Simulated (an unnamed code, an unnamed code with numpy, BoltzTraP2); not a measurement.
# Mg3SbP (invented, antiperovskite type): deformation potentials from strained cells, part 2 of 2

Aim: how do the band edges of Mg3SbP (invented, antiperovskite type) move and split under small strains? The cell was relaxed beforehand at this level; its volume lies 14.0 % under that of the starting entry.

unnamed code; DFT PBE, scalar-relativistic, plane waves, PAW.

So far. Step 7 (Strained cell: along z, -0.5 %): The run ends at a pressure of 0.25 GPa. Step 8 (Strained cell: shear along [111], +0.5 %): The run ends at a pressure of 0.00 GPa.

## 9. Strained cell: shear along [111], -0.5 %

The same strain reversed: the difference of the two runs gives the linear term.

The cell differs from the one that the last finished run ended in (α 89.4 → 90.6°, β 89.4 → 90.6°, γ 89.4 → 90.6°).

The input, input.yaml:

```yaml
crystal:
  lattice:
    - [4.8825498852, -0.0244127494, -0.0244127494]
    - [-0.0244127494, 4.8825498852, -0.0244127494]
    - [-0.0244127494, -0.0244127494, 4.8825498852]
  atoms:
    - { symbol: Sb, position: [0.0, 0.0, 0.0] }
    - { symbol: P, position: [0.5, 0.5, 0.5] }
    - { symbol: Mg, position: [0.5, 0.5, 0.0] }
    - { symbol: Mg, position: [0.5, 0.0, 0.5] }
    - { symbol: Mg, position: [0.0, 0.5, 0.5] }
kpoints:
  mp_grid: { grid: [6, 6, 6] }
hamiltonian:
  xc: pbe
scf:
  occupations: { method: gaussian, width: 0.01 }
  n_extra_bands: 9
output:
  forces: true
  stress: true
  eigenvalues: true
  eigenstates:
    kpoints:
      - [0.0, 0.0, 0.0]
      - [0.0, 0.5, 0.5]
      - [0.5, 0.0, 0.5]
      - [0.5, 0.5, 0.0]
      - [0.0, 0.0, 0.0]
  write_potential: true
  volumetric_format: npy
```

Started as:

```console
$ dft run input.yaml --threads 4 --pin off --max-ram 9216MiB --backend cpu --events-out ev --progress --plain --runs-dir out
```

Numbers of over 12 decimals in the logs are rounded to 6 here.

Output:

```text
[...]
Crystal: 5 atoms, lattice volume = 116.388 Å³
Basis set: ecut = 420 eV, 2289 PW (Γ), exchange–correlation on 72×72×72 points (8 copies of the dense FFT grid, shifted against one another)
Bands: 34, of which v1, the nominal top of the filled ones, is band 25 counted from 1 (24 counted from 0)
Symmetry: 12 space group operations
[...]
k-points: 32 of 216
[...]
k-point 0: bands = [... 21 lower, 3.1831, 6.9320, 6.9320, 6.9961, 7.0183, 7.0183, 7.7716, 11.1643, ... 5 higher]
  k-point 1: bands = [... 21 lower, 3.2678, 5.7281, 6.7170, 6.7352, 7.1852, 7.8211, 9.0021, 10.8008, ... 5 higher]
  k-point 2: bands = [... 21 lower, 3.4776, 4.5367, 6.2341, 6.2579, 7.6711, 9.3272, 9.7717, 10.5215, ... 5 higher]
  k-point 31: bands = [... 21 lower, 2.4926, 4.1225, 4.1225, 4.1554, 10.7666, 10.7666, 10.9345, 12.4473, ... 5 higher]
[key lines of the parts left out:]
SCF converged after 6 iterations
Free energy (F): -13013.360804 eV
Fermi energy:    7.005945 eV
P = ⅓ Tr σ = -0.0048 GPa (-0.048 kbar)
```

It took 1.4 s on 4 threads of Intel Xeon 6975P-C (Granite Rapids), shared host; peak memory 0.51 GiB; 4.7 s of CPU time.

From the run's Fermi level; bands 1 to 25 are filled. Levels at the listed points:

| k1 | k2 | k3 | band 23 (eV) | band 24 (eV) | band 25 (eV) | band 26 (eV) | band 27 (eV) | band 28 (eV) |
| --- | --- | --- | --- | --- | --- | --- | --- | --- |
| 0 | 0 | 0 | -0.0739 | -0.0739 | -0.0099 | 0.0123 | 0.0123 | 0.7657 |
| 0 | 0.5 | 0.5 | -0.8328 | -0.794 | -0.333 | 0.4003 | 0.9119 | 1.94 |
| 0.5 | 0 | 0.5 | -0.8328 | -0.794 | -0.333 | 0.4003 | 0.9119 | 1.94 |
| 0.5 | 0.5 | 0 | -0.8328 | -0.794 | -0.333 | 0.4003 | 0.9119 | 1.94 |
| 0 | 0 | 0 | -0.0739 | -0.0739 | -0.0099 | 0.0123 | 0.0123 | 0.7657 |

The run ends at a pressure of 0.00 GPa.

## 10. Deformation potentials

Levels of different cells share no zero. Differences between bands need none; single edges are taken against the potential at the nuclei and a deep semicore band.

This step: DFT PBE, scalar-relativistic, plane waves, PAW (unnamed code with numpy post-processing).

This step gave:

* bulk modulus: 51.6 GPa
* conduction volume potential: 1.759 eV, from the deepest semicore band
* valence volume potential: 1.752 eV, from the deepest semicore band
* C11: 111.7 GPa
* C12: 21.5 GPa
* C44: 21.2 GPa
* shear deformation potential b: -0.565 eV (Bir-Pikus, valence band at Γ)
* shear deformation potential d: -2.307 eV (Bir-Pikus, valence band at Γ)
* effective acoustic potentials: 1.76, 3.47 eV, electrons and holes, as the scattering model takes them: the volume part, with a shear part where a uniaxial potential or b and d were obtained; below cubic symmetry the r.m.s. over the strain directions that were run, each counted once
* volume deformation potential of the gap: 0.007 eV, dE_gap/dlnV
* pressure coefficient of the gap: -0.1 meV/GPa

Central differences at +-0.005; hydro per unit volume strain; trig: xy = yz = xz; mean over a degenerate set; potential at the nuclei: smooth potential under a Gaussian of 0.2 Å, mean over atoms; neither reference gives absolute potentials. Deformation, by row:

| strain | band | point | kx (Å⁻¹) | ky (Å⁻¹) | kz (Å⁻¹) | dE/d(strain), from the electrostatic potential at the nuclei (eV) | the same from the deepest semicore band (eV) | lowest branch less the mean (eV) | highest branch less the mean (eV) |
| --- | --- | --- | --- | --- | --- | --- | --- | --- | --- |
| hydro | conduction | Γ | 0 | 0 | 0 | 0.91 | 1.759 | 0 | 0 |
| hydro | conduction | M | 0 | -0.643 | -0.643 | -1.144 | -0.295 | - | - |
| hydro | valence | Γ | 0 | 0 | 0 | 0.904 | 1.752 | 0 | 0 |
| zz | conduction | Γ | 0 | 0 | 0 | 0.909 | 1.955 | -4.494 | 4.494 |
| zz | conduction | M | 0 | -0.643 | -0.643 | 0.99 | 2.036 | - | - |
| zz | conduction | M | -0.643 | -0.643 | 0 | -5.419 | -4.373 | - | - |
| zz | valence | Γ | 0 | 0 | 0 | 0.904 | 1.95 | -1.131 | 0.565 |
| trig | conduction | Γ | 0 | 0 | 0 | -0.001 | 0.026 | 0 | 0 |
| trig | conduction | M | 0 | -0.643 | -0.643 | -0.082 | -0.055 | - | - |
| trig | valence | Γ | 0 | 0 | 0 | 0.023 | 0.05 | -7.991 | 3.996 |

One per cent more volume, by uniform scaling, moves the gap of 0.07 eV by +0 meV.

## 11. Results

* bulk modulus: 51.6 GPa
* conduction volume potential: 1.759 eV, from the deepest semicore band
* valence volume potential: 1.752 eV, from the deepest semicore band
* C11: 111.7 GPa
* C12: 21.5 GPa
* C44: 21.2 GPa
* shear deformation potential b: -0.565 eV (Bir-Pikus, valence band at Γ)
* shear deformation potential d: -2.307 eV (Bir-Pikus, valence band at Γ)
* effective acoustic potentials: 1.76, 3.47 eV, electrons and holes, as the scattering model takes them: the volume part, with a shear part where a uniaxial potential or b and d were obtained; below cubic symmetry the r.m.s. over the strain directions that were run, each counted once
* volume deformation potential of the gap: 0.007 eV, dE_gap/dlnV
* pressure coefficient of the gap: -0.1 meV/GPa

**Reading.** The gap changes by 0.01 eV per unit of uniform volume strain, and by 0 meV per GPa of hydrostatic pressure. The gap hardly moves with uniform scaling of the cell. Differences between bands need no reference. Shifts of a single edge depend on the reference, and neither one used here is absolute. Spin–orbit coupling is left out, which can shift and split bands of the heavier elements. The structure was built on a prototype and is not known to exist; its stability against other structures was not tested. The gap is so small that the bands are nearly linear at the steps used, so light masses are not given.

[Launcher and loader lines and one remark on files are left out of these logs.]

[Logs are printed without paths, hosts, clocks, repeated set-up lines and the standing remarks that a program may print on its own settings, such as how far it seeks lower states.]

[Hosts, paths, dates, database ids (printed as entryN), source tags and the programs' standing remarks are cut or masked in the printed files.]
